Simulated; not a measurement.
# Simulated STM of Pt(511), part 2 of 3

Aim: Tersoff-Hamann images and vacuum spectra of Pt(511).

Plane-wave DFT, PBE, built-in PAW (the session's first sound run).

So far, work function, upper face (eV): step 2 (relaxing the slab) 5.57.

### 3. Band densities for the images

This step: plane-wave DFT, PBE, built-in PAW; Tersoff-Hamann images.

In the Tersoff-Hamann model the current follows the density of the states between the Fermi level and the bias, at the tip's place. That density is a faint tail, so the mesh is dense, empty bands are added and converged tightly, and narrow windows give the spectrum.

The input, input.yaml:

```yaml
crystal:
  lattice:
    - [2.77185858, 0.0, 0.0]
    - [-1.38592929, 7.20149984, 0.0]
    - [0.0, 0.0, 24.5440435174]
  atoms:
    - { symbol: Pt, position: [0.555555555, 0.11111111, 0.3463162047] }
    - { symbol: Pt, position: [0.74074074, 0.48148148, 0.3770529638] }
    - { symbol: Pt, position: [0.925925925, 0.85185185, 0.4077897228] }
    - { symbol: Pt, position: [0.1117740425, 0.2247091163, 0.4399751074] }
    - { symbol: Pt, position: [0.3001605461, 0.6010199956, 0.4701020066] }
    - { symbol: Pt, position: [0.4871242563, 0.9764241268, 0.5043930627] }
    - { symbol: Pt, position: [0.6663596924, 0.3370649156, 0.5352554059] }
    - { symbol: Pt, position: [0.8569838501, 0.7172073571, 0.562345197] }
    - { symbol: Pt, position: [0.048495604, 0.1025088801, 0.6063576219] }
    - { symbol: Pt, position: [0.2306642682, 0.4649178911, 0.6271610889] }
    - { symbol: Pt, position: [0.4094410755, 0.824497117, 0.6537128636] }
kpoints:
  mp_grid: { grid: [22, 8, 1] }
hamiltonian:
  xc: pbe
scf:
  occupations: { method: fermi_dirac, width: 0.05 }
  convergence: { dr2_threshold: 1.0e-09 }
  n_extra_bands: 23
efield:
  axis: 3
  dipole_correction: true
  ramp_position: 0.97
  ramp_width: 0.06
output:
  band_densities:
    - { e_range: [-0.1, 0] }
    - { e_range: [-0.5, 0] }
    - { e_range: [-1.0, 0] }
    - { e_range: [0, 0.1] }
    - { e_range: [0, 0.5] }
    - { e_range: [0, 1.0] }
    - { e_range: [-2.0, -1.8] }
    - { e_range: [-1.8, -1.6] }
    - { e_range: [-1.6, -1.4] }
    - { e_range: [-1.4, -1.2] }
    - { e_range: [-1.2, -1.0] }
    - { e_range: [-1.0, -0.8] }
    - { e_range: [-0.8, -0.6] }
    - { e_range: [-0.6, -0.4] }
    - { e_range: [-0.4, -0.2] }
    - { e_range: [-0.2, 0.0] }
    - { e_range: [0.0, 0.2] }
    - { e_range: [0.2, 0.4] }
    - { e_range: [0.4, 0.6] }
    - { e_range: [0.6, 0.8] }
    - { e_range: [0.8, 1.0] }
    - { e_range: [1.0, 1.2] }
    - { e_range: [1.2, 1.4] }
    - { e_range: [1.4, 1.6] }
    - { e_range: [1.6, 1.8] }
    - { e_range: [1.8, 2.0] }
  band_residual_tolerance: 0.0001
  dos: { projected: true, e_range: [-5, 4] }
  write_potential: true
  write_density: true
  volumetric_format: npy
```

Launch:

```sh
$ dft run input.yaml --threads 4 --pin off --max-ram 6144MiB --backend cpu --events-out ev --progress --plain --runs-dir out
```

Numbers of over 12 decimals in the logs are rounded to 6 here.

Output:

```text
[...]
Crystal: 11 atoms, lattice volume = 489.937 Å³
Basis set: ecut = 420 eV, 9611 PW (Γ)
Bands: 122, of which v1, the nominal top of the filled ones, is band 99 counted from 1 (98 counted from 0)
Symmetry: 1 space group operations
[...]
k-points: 90 of 176 (time reversal used)
[...]
SCF iter   1: F=—  HF=-137748.750300 eV  |F-HF|=—  |Δ(HF+E_count)|=         —  Δρ=8.17e-3  dr2=1.70e0  ethr=1.77e-3  p=-0.014 e·Å  D=-5.29e-3 V/Å  ΔV_dip=0.13 eV  dr2_dipole=1.04e-1  V_vac-E_F(+/−)=5.25/5.12 eV  ⟨swp⟩=8.0  Hψ=46690  notcnv=0  defer=725
[...]
SCF iter  14: F=-137748.696644 eV  HF=-137748.696644 eV  |F-HF|=4.66e-10  |Δ(HF+E_count)|=  6.11e-10  Δρ=1.72e-7  dr2=2.53e-10  ethr=1.00e-12  p=-0.007 e·Å  D=-2.71e-3 V/Å  ΔV_dip=0.07 eV  dr2_dipole=9.62e-12  V_vac-E_F(+/−)=5.57/5.51 eV  ⟨swp⟩=21.1  Hψ=46677  notcnv=0
SCF 1 converged in 14 iterations: F = -137748.696644 eV  dr2 = 2.53e-10
[...]
WARN: The output density's exchange-correlation potential varies sharply where the density is thin. Do not read a vacuum level from v_tot or v_xc, or from such a field of the output density. On a cell that repeats whose density bears no net charge and no dipole along the vacuum's axis use v_es (v_loc + v_h of the components); under efield.dipole_correction with no amplitude use v_es + v_field, which holds any externa [...]
SCF converged after 14 iterations
Free energy (F): -137748.696644 eV
[...]
Internal energy: -137748.537095 eV  (E = F + TS)
E sigma→0 (E₀):  -137748.616869 eV
Entropy (-TS):   -0.159549 eV (-14.504 meV/atom)
Fermi energy:    4.196897 eV
Dipole field:    D = -0.002713 V/Å  (p = -0.007345 e·Å, saw-weighted, corrected)
Work function:   Φ+ = 5.5736 eV   Φ− = 5.5071 eV
[...]
--- Band table (eV; the first three rows and the last of 90) ---
  k-point 0: bands = [... 95 lower, 3.5750, 3.8917, 3.9564, 4.0879, 4.1310, 4.3153, 4.3569, 4.3735, ... 19 higher]
  k-point 1: bands = [... 95 lower, 3.6289, 3.8718, 4.0236, 4.0786, 4.1270, 4.2092, 4.3070, 4.3567, ... 19 higher]
  k-point 2: bands = [... 95 lower, 3.7246, 3.7613, 3.8454, 4.0331, 4.0869, 4.1312, 4.2938, 4.3155, ... 19 higher]
  k-point 89: bands = [... 95 lower, 4.4117, 4.5705, 4.8314, 4.9236, 5.3670, 6.1874, 6.3977, 6.7042, ... 19 higher]
--- Band densities, each state counted as filled ---
  window                                       electrons  max residual (eV)  cut levels
  e_range: [-0.1, 0]                            1.931818             3.7e-6           0
  e_range: [-0.5, 0]                            9.943182             3.7e-6           0
  e_range: [-1, 0]                             19.420455             3.7e-6           0
  e_range: [0, 0.1]                             2.068182             1.4e-5           0
  e_range: [0, 0.5]                             6.875000             2.5e-5           0
  e_range: [0, 1]                               9.272727             3.5e-5           0
  e_range: [-2, -1.8]                           3.715909             2.6e-6           0
  e_range: [-1.8, -1.6]                         3.431818             2.6e-6           0
  e_range: [-1.6, -1.4]                         3.522727             2.6e-6           0
  e_range: [-1.4, -1.2]                         4.375000             2.6e-6           0
  e_range: [-1.2, -1]                           3.261364             2.6e-6           0
  e_range: [-1, -0.8]                           3.875000             2.6e-6           0
  e_range: [-0.8, -0.6]                         3.965909             2.6e-6           0
  e_range: [-0.6, -0.4]                         3.681818             2.6e-6           0
  e_range: [-0.4, -0.2]                         4.250000             2.6e-6           0
  e_range: [-0.2, 0]                            3.647727             3.7e-6           0
  e_range: [0, 0.2]                             4.045455             2.0e-5           0
  e_range: [0.2, 0.4]                           2.238636             2.5e-5           0
  e_range: [0.4, 0.6]                           1.295455             2.4e-5           0
  e_range: [0.6, 0.8]                           0.954545             3.5e-5           0
  e_range: [0.8, 1]                             0.738636             2.4e-5           0
  e_range: [1, 1.2]                             0.625000             1.5e-5           0
  e_range: [1.2, 1.4]                           0.727273             1.0e-5           0
  e_range: [1.4, 1.6]                           0.670455             1.4e-5           0
  e_range: [1.6, 1.8]                           0.670455             1.4e-5           0
  e_range: [1.8, 2]                             0.590909             1.2e-5           0
```

It took 5.4 min on 4 threads of Arm Neoverse V1, shared host; peak memory 5.2 GiB.

Reading the cycles: dr2 is the Hartree energy of the density residual (eV), the measure of convergence; HF is the Harris–Foulkes estimate of the energy, which meets the free energy F at convergence.

This step gave:

```yaml
energy_at_zero_smearing: -137748.6169 eV
work_function_upper_face: 5.574 eV
work_function_lower_face: 5.507 eV
dipole_along_the_normal: -0.007345 e·Å
decay_constant_at_minus_0p1_v: 1.313 Å⁻¹
decay_constant_at_minus_0p5_v: 1.322 Å⁻¹
decay_constant_at_minus_1_v: 1.347 Å⁻¹
decay_constant_at_plus_0p1_v: 1.292 Å⁻¹
decay_constant_at_plus_0p5_v: 1.240 Å⁻¹
decay_constant_at_plus_1_v: 1.199 Å⁻¹
step_between_the_vacuum_levels: 0.06658 eV
```

Tip height over the top atom over a1 and a2. Constant current at the density 4.417e-06 e/Å^3, sample bias +0.1 V.

Ten even steps from '0' (2.85 Å) to '9' (3.83 Å):
```
88888888888888888888
88999999999999999888
99999999999999999999
99999999999999999999
99999999999999999999
99999999999999999999
88888999998888888888
78888888888887777777
77777777777777666666
66666666666666555556
55555555555554444444
44444444444443333334
33333333333333333333
22223322222222222222
22222222221111111112
11111111111111111111
01111110000000000000
00000000000000000000
00000000000000000000
00000000000000000000
11111222222222222211
33333333334443333333
44455555555555555554
66666666666666666666
77777777888887777777
```
Columns: a1 from 0 to 0.95; rows upwards: a2 from 0 to 0.96.

Tip height over the top atom over a1 and a2. Constant current at the density 2.094e-05 e/Å^3, sample bias +0.5 V.

Ten even steps from '0' (2.89 Å) to '9' (3.81 Å):
```
88888888888888888888
88899999999999999888
99999999999999999999
99999999999999999999
99999999999999999999
99999999999999999999
88999999999998888888
88888888888888888888
77777777777777777777
66666666666666666666
55555555555555555555
44444444444444444444
33344444333333333333
33333333333222222223
22222222222222222222
11111111111111111111
01111100000000000000
00000000000000000000
00000000000000000000
00000000000000000000
11111111111111111111
33333333333333333333
44444445555555544444
66666666666666666666
77777777777777777777
```
Columns: a1 from 0 to 0.95; rows upwards: a2 from 0 to 0.96.

Tip height over the top atom over a1 and a2. Constant current at the density 2.146e-05 e/Å^3, sample bias -0.5 V.

Ten even steps from '0' (2.85 Å) to '9' (3.82 Å):
```
78888888888888888888
88889999999999988888
99999999999999999999
99999999999999999999
99999999999999999999
99999999999999999999
88999999999998888888
88888888888888888888
77777777777777777777
66666666666666666666
55555555555555555555
44444444444444444444
33333333333333333333
22223322222222222222
22222222222111111122
11111111111111111111
11111111000000000001
00000000000000000000
00000000000000000000
00000000000000000000
11111111111111111111
22222233333333333222
44444444455555444444
55556666666666666555
77777777777777777777
```
Columns: a1 from 0 to 0.95; rows upwards: a2 from 0 to 0.96.

Tip height over the top atom over a1 and a2. Constant current at the density 3.988e-05 e/Å^3, sample bias -1 V.

Values in Å, 12 rows by 16 columns, each cell a mean:
```
3.66 3.67 3.68 3.68 3.70 3.70 3.71 3.71 3.71 3.71 3.70 3.69 3.68 3.67 3.67 3.66
3.75 3.76 3.77 3.78 3.79 3.79 3.80 3.80 3.79 3.79 3.78 3.77 3.76 3.76 3.75 3.75
3.75 3.76 3.77 3.78 3.78 3.79 3.79 3.79 3.78 3.78 3.77 3.76 3.75 3.75 3.74 3.74
3.66 3.67 3.68 3.68 3.69 3.69 3.69 3.69 3.68 3.67 3.66 3.65 3.65 3.64 3.64 3.65
3.49 3.50 3.51 3.52 3.52 3.52 3.52 3.51 3.50 3.49 3.48 3.47 3.47 3.47 3.47 3.48
3.31 3.32 3.33 3.33 3.33 3.33 3.33 3.32 3.30 3.29 3.28 3.28 3.27 3.27 3.28 3.29
3.17 3.18 3.18 3.19 3.19 3.18 3.17 3.16 3.15 3.14 3.13 3.12 3.12 3.13 3.14 3.15
3.05 3.06 3.06 3.07 3.06 3.06 3.05 3.03 3.02 3.01 3.00 3.00 3.01 3.02 3.03 3.04
2.95 2.95 2.96 2.96 2.95 2.94 2.94 2.93 2.92 2.91 2.91 2.91 2.92 2.92 2.93 2.94
2.98 2.98 2.98 2.98 2.98 2.98 2.98 2.98 2.98 2.98 2.98 2.98 2.98 2.98 2.98 2.98
3.20 3.20 3.21 3.21 3.22 3.23 3.24 3.24 3.25 3.25 3.24 3.24 3.23 3.22 3.21 3.21
3.47 3.47 3.48 3.49 3.50 3.51 3.52 3.52 3.52 3.52 3.52 3.51 3.50 3.49 3.48 3.47
```
Columns: a1 from 0 to 0.95; rows upwards: a2 from 0 to 0.96.

Density over a1 and a2. Constant height 3.5 Å over the top atom, sample bias +0.1 V.

Ten even steps from '0' (0.10 × 1e-5 e/Å³) to '9' (1.09 × 1e-5 e/Å³):
```
55566666777766666555
67777788888888777766
77888999999998888777
88889999999999888888
78889999999988887777
77778888888877777777
66667777777666666666
55555555555555544444
34444444444433333333
22333333333222222222
22222222222222111112
11111111111111111111
11111111111100000001
00000000000000000000
00000000000000000000
00000000000000000000
00000000000000000000
00000000000000000000
00000000000000000000
00000000000000000000
00000000000000000000
11111111111111111111
22222222222222222222
33333333333333333333
44444455555555544444
```
Columns: a1 from 0 to 0.95; rows upwards: a2 from 0 to 0.96.

The local density of states 4 A over the top atom by energy, zero at the Fermi level; values in e/(Å³ eV):

```
energy (eV)  mean over the cell  over Pt (atom 11)
      -1.90              1.4e-6             2.1e-6
      -1.70              2.1e-6             3.8e-6
      -1.50              2.8e-6             4.9e-6
      -1.30              6.8e-6             1.3e-5
      -1.10              9.9e-6             2.0e-5
      -0.90              1.1e-5             2.3e-5
      -0.70              9.1e-6             2.0e-5
      -0.50              7.4e-6             1.5e-5
      -0.30              1.4e-5             3.1e-5
      -0.10              1.1e-5             2.5e-5
      -0.05              1.2e-5             2.9e-5
       0.05              1.2e-5             2.7e-5
       0.10              1.3e-5             2.8e-5
       0.30              1.3e-5             2.5e-5
       0.50              1.2e-5             2.3e-5
       0.70              1.7e-5             3.0e-5
       0.90              1.8e-5             3.4e-5
       1.10              1.9e-5             3.4e-5
       1.30              1.6e-5             3.0e-5
       1.50              2.6e-5             4.9e-5
       1.70              3.0e-5             5.9e-5
       1.90              2.0e-5             3.6e-5
```

States from -1 to 0 eV. Planar mean of the window's density against height over the top atom:

| height over the top atom (Å) | planar mean of the window's density (e/Å³) |
| --- | --- |
| 1.50 | 0.00786 |
| 1.75 | 0.00414 |
| 2.00 | 0.00214 |
| 2.25 | 0.00111 |
| 2.50 | 5.7e-4 |
| 2.75 | 3.0e-4 |
| 3.00 | 1.5e-4 |
| 3.25 | 7.8e-5 |
| 3.50 | 4.0e-5 |
| 3.75 | 2.0e-5 |
| 4.00 | 1.0e-5 |
| 4.25 | 5.3e-6 |
| 4.50 | 2.7e-6 |
| 4.75 | 1.4e-6 |
| 5.00 | 7.0e-7 |
| 5.25 | 3.6e-7 |
| 5.50 | 1.8e-7 |
| 5.75 | 9.3e-8 |
| 6.00 | 4.8e-8 |
| 6.25 | 2.4e-8 |
| 6.50 | 1.3e-8 |
| 6.75 | 6.5e-9 |

Projected DOS per atom over height of the atomic layer and energy from the Fermi level. Layers: Pt Pt Pt Pt Pt Pt Pt Pt Pt Pt Pt from below.

Values in states/eV, 22 rows by 11 columns, each cell a mean:
```
0.13 0.16 0.17 0.15 0.18 0.16 0.19 0.15 0.15 0.16 0.13
0.19 0.18 0.22 0.18 0.19 0.22 0.18 0.18 0.19 0.17 0.17
0.19 0.18 0.18 0.21 0.20 0.23 0.21 0.21 0.17 0.18 0.17
0.21 0.20 0.21 0.23 0.19 0.21 0.18 0.22 0.20 0.19 0.19
0.24 0.23 0.24 0.26 0.23 0.21 0.21 0.26 0.23 0.22 0.23
0.26 0.24 0.23 0.26 0.23 0.22 0.24 0.26 0.24 0.24 0.25
0.30 0.27 0.25 0.27 0.24 0.23 0.24 0.26 0.27 0.28 0.30
0.35 0.29 0.26 0.28 0.25 0.23 0.26 0.28 0.30 0.32 0.36
0.69 0.74 0.62 0.53 0.52 0.51 0.54 0.54 0.61 0.72 0.69
1.75 1.60 1.60 1.70 1.73 1.76 1.69 1.69 1.51 1.57 1.65
2.12 1.82 1.92 1.73 1.35 1.90 1.45 1.56 1.94 1.78 1.90
2.45 2.28 1.85 1.54 1.23 1.32 1.21 1.36 1.80 2.00 1.92
2.32 2.12 1.48 1.34 1.25 1.25 1.37 1.38 1.73 2.06 2.06
2.12 2.21 1.73 1.12 1.22 1.32 1.38 1.35 1.97 1.98 1.99
2.08 2.13 1.39 1.02 1.52 1.52 1.47 1.00 1.50 2.02 2.01
2.16 1.63 1.45 1.25 1.06 1.27 1.02 1.10 1.46 1.74 2.20
2.19 1.84 1.61 1.36 1.25 1.10 1.38 1.11 1.64 1.58 1.80
1.77 1.69 1.82 1.65 1.96 1.74 1.70 1.70 1.76 1.68 1.47
1.47 1.51 1.90 1.37 1.58 1.77 1.62 1.60 1.76 1.71 1.56
1.43 1.54 1.75 1.56 1.66 1.88 1.78 1.40 1.74 1.47 1.67
0.87 1.22 1.16 1.26 1.46 1.27 1.55 1.20 1.26 1.22 1.32
0.68 0.88 1.09 1.50 1.10 1.04 1.07 1.45 0.94 0.98 0.96
```
Columns: height of the atomic layer (Å) from 8.5 to 16.0 (not evenly spaced); rows upwards: energy from the Fermi level (eV) from -4.97 to 3.92.

Band density in the ca plane at fractional y = 0.103, with atoms of Pt within 0.2 Å of it.

Ten steps, logarithmic in the rise over the least value, from '0' (0.000 Å⁻³) to '9' (0.064 Å⁻³), each cell a mean:
```
00001234566522456632221136898742100000000000
00001246899742344334443225787531100000000000
00001357999962122145665313454321100000000000
00001368999973011146665312333211100000000000
00001357999862233235554213565421100000000000
00001245788631355433332125898642100000000000
00001123455422457642111147898752100000000000
00000122333312457741110158999853100000000000
```
Columns run along c (16.0 Å, from fractional 0.21 to 0.86 of the cell), rows up along a (2.8 Å). Atoms in or near the plane, at fractional coordinates: Pt at (0.35, 0.56), Pt at (0.61, 0.05).

Band density in the ca plane at fractional y = 0.103, with atoms of Pt within 0.2 Å of it.

Ten steps, logarithmic in the rise over the least value, from '0' (0.00 Å⁻³) to '9' (0.39 Å⁻³), each cell a mean:
```
00001234555422456532221147888753100000000000
00001246888752244333443125777642100000000000
00001358999963122235654213444321100000000000
00001368999973011136764211232211100000000000
00001357899862133235653213555431100000000000
00001245777642345433332136788642100000000000
00001234444322456532111147999853100000000000
00001123332212456531110158999863100000000000
```
Columns run along c (16.0 Å, from fractional 0.21 to 0.86 of the cell), rows up along a (2.8 Å). Atoms in or near the plane, at fractional coordinates: Pt at (0.35, 0.56), Pt at (0.61, 0.05).

Band density in the ca plane at fractional y = 0.103, with atoms of Pt within 0.2 Å of it.

Values in Å⁻³, 5 rows by 16 columns, each cell a mean:
```
0.00 0.01 0.06 0.17 0.05 0.07 0.05 0.03 0.02 0.29 0.32 0.03 0.00 0.00 0.00 0.00
0.00 0.01 0.19 0.60 0.29 0.01 0.02 0.10 0.02 0.05 0.06 0.01 0.00 0.00 0.00 0.00
0.00 0.01 0.21 0.64 0.32 0.01 0.02 0.11 0.02 0.04 0.05 0.01 0.00 0.00 0.00 0.00
0.00 0.01 0.08 0.22 0.07 0.06 0.05 0.04 0.02 0.24 0.27 0.03 0.00 0.00 0.00 0.00
0.00 0.00 0.03 0.04 0.01 0.12 0.08 0.01 0.02 0.53 0.54 0.05 0.00 0.00 0.00 0.00
```
Columns run along c (16.0 Å, from fractional 0.21 to 0.86 of the cell), rows up along a (2.8 Å). Atoms in or near the plane, at fractional coordinates: Pt at (0.35, 0.56), Pt at (0.61, 0.05).

By hand: a state at energy E under a flat barrier decays with κ = 0.512 √(barrier in eV) Å⁻¹. For the window at +0.1 V the mean barrier is 5.57 − (+0.05) = 5.52 eV, so κ = 1.20 Å⁻¹ for states at the zone centre; the fit gives 1.29 Å⁻¹. It is larger, as for states with momentum along the surface, which decay faster.

Over the biases and setpoints the corrugation runs from 0.80 to 0.98 Å.

### 4. A changed input

A run with a changed input: it repeats the earlier run that gave the images with kpoints.mp_grid.grid from [22, 8, 1] to [6, 2, 1]; its output block differs too.

input.yaml, the sections that differ from step 3:

```yaml
kpoints:
  mp_grid: { grid: [6, 2, 1] }
output:
  band_densities: [{ e_range: [-0.5, 0] }, { e_range: [0, 0.5] }]
  write_potential: true
  write_density: true
  volumetric_format: npy
# crystal, hamiltonian, scf, efield: as in step 3
```

Output:

```text
[...]
Crystal: 11 atoms, lattice volume = 489.937 Å³
Basis set: ecut = 420 eV, 9611 PW (Γ)
Bands: 122, of which v1, the nominal top of the filled ones, is band 99 counted from 1 (98 counted from 0)
Symmetry: 1 space group operations
[...]
k-points: 8 of 12 (time reversal used)
[...]
SCF iter   1: F=—  HF=-137748.952326 eV  |F-HF|=—  |Δ(HF+E_count)|=         —  Δρ=9.50e-3  dr2=2.17e0  ethr=1.77e-3  p=-0.014 e·Å  D=-5.29e-3 V/Å  ΔV_dip=0.13 eV  dr2_dipole=1.41e-1  V_vac-E_F(+/−)=5.27/5.14 eV  ⟨swp⟩=7.6  Hψ=4019  notcnv=0  defer=70
[...]
SCF iter  14: F=-137748.881612 eV  HF=-137748.881612 eV  |F-HF|=1.16e-10  |Δ(HF+E_count)|=   1.43e-9  Δρ=1.81e-7  dr2=2.73e-10  ethr=1.00e-12  p=-0.007 e·Å  D=-2.51e-3 V/Å  ΔV_dip=0.06 eV  dr2_dipole=1.42e-11  V_vac-E_F(+/−)=5.58/5.52 eV  ⟨swp⟩=17.0  Hψ=3729  notcnv=0
SCF 1 converged in 14 iterations: F = -137748.881612 eV  dr2 = 2.73e-10
[...]
SCF converged after 14 iterations
Free energy (F): -137748.881612 eV
[...]
Internal energy: -137748.728683 eV  (E = F + TS)
E sigma→0 (E₀):  -137748.805147 eV
Entropy (-TS):   -0.152930 eV (-13.903 meV/atom)
Fermi energy:    4.180428 eV
Dipole field:    D = -0.002516 V/Å  (p = -0.006811 e·Å, saw-weighted, corrected)
Work function:   Φ+ = 5.5830 eV   Φ− = 5.5213 eV
[...]
--- Band table (eV; the first three rows and the last of 8) ---
  k-point 0: bands = [... 95 lower, 3.5952, 3.9070, 3.9719, 4.1038, 4.1288, 4.3177, 4.3640, 4.3682, ... 19 higher]
  k-point 1: bands = [... 95 lower, 3.7159, 3.7285, 3.8985, 3.9575, 4.1723, 4.2279, 4.2614, 4.3779, ... 19 higher]
  k-point 2: bands = [... 95 lower, 3.5038, 3.6216, 3.7748, 4.0323, 4.0701, 4.1166, 4.3241, 4.4267, ... 19 higher]
  k-point 7: bands = [... 95 lower, 4.4162, 4.5692, 4.8541, 4.9494, 5.3866, 6.1988, 6.4167, 6.7271, ... 19 higher]
--- Band densities, each state counted as filled ---
  window                                       electrons  max residual (eV)  cut levels
  e_range: [-0.5, 0]                            9.833333             3.0e-6           0
  e_range: [0, 0.5]                             6.500000             1.8e-5           0
```

Wall time 20 s (4 threads); peak memory 1.5 GiB.

| quantity | this run | earlier run | difference |
| --- | --- | --- | --- |
| work function, upper face (eV) | 5.583 | 5.574 | 0.0094 |
| work function, lower face (eV) | 5.521 | 5.507 | 0.014 |
| dipole along the normal (e·Å) | -0.006811 | -0.007345 | 5.3e-4 |
| decay constant at -0.5 V (Å⁻¹) | 1.330 | 1.322 | 0.0077 |
| corrugation at -0.5 V, setpoint from 3.5 Å (Å) | 0.9804 | 0.9743 | 0.0061 |
| decay constant at +0.5 V (Å⁻¹) | 1.215 | 1.240 | -0.025 |
| corrugation at +0.5 V, setpoint from 3.5 Å (Å) | 0.8788 | 0.9255 | -0.047 |

What moves beyond 0.01 in its unit (for the dipole 0.5 % and 5e-5 e·Å, for corrugations under 0.1 Å a tenth of their size): dipole along the normal (+0.000533 e·Å), corrugation at +0.5 V, setpoint from 3.5 Å (-0.0467 Å), decay constant at +0.5 V (-0.025 Å⁻¹) and work function, lower face (+0.0142 eV).

The change shows in the results, which are not taken further.

[end of part 2 of 3]

[Logs are printed without paths, hosts, clocks, repeated set-up lines and the standing remarks that a program may print on its own settings, such as how far it seeks lower states.]

[Hosts, paths, dates, database ids (printed as entryN), source tags and the programs' standing remarks are cut or masked in the printed files.]
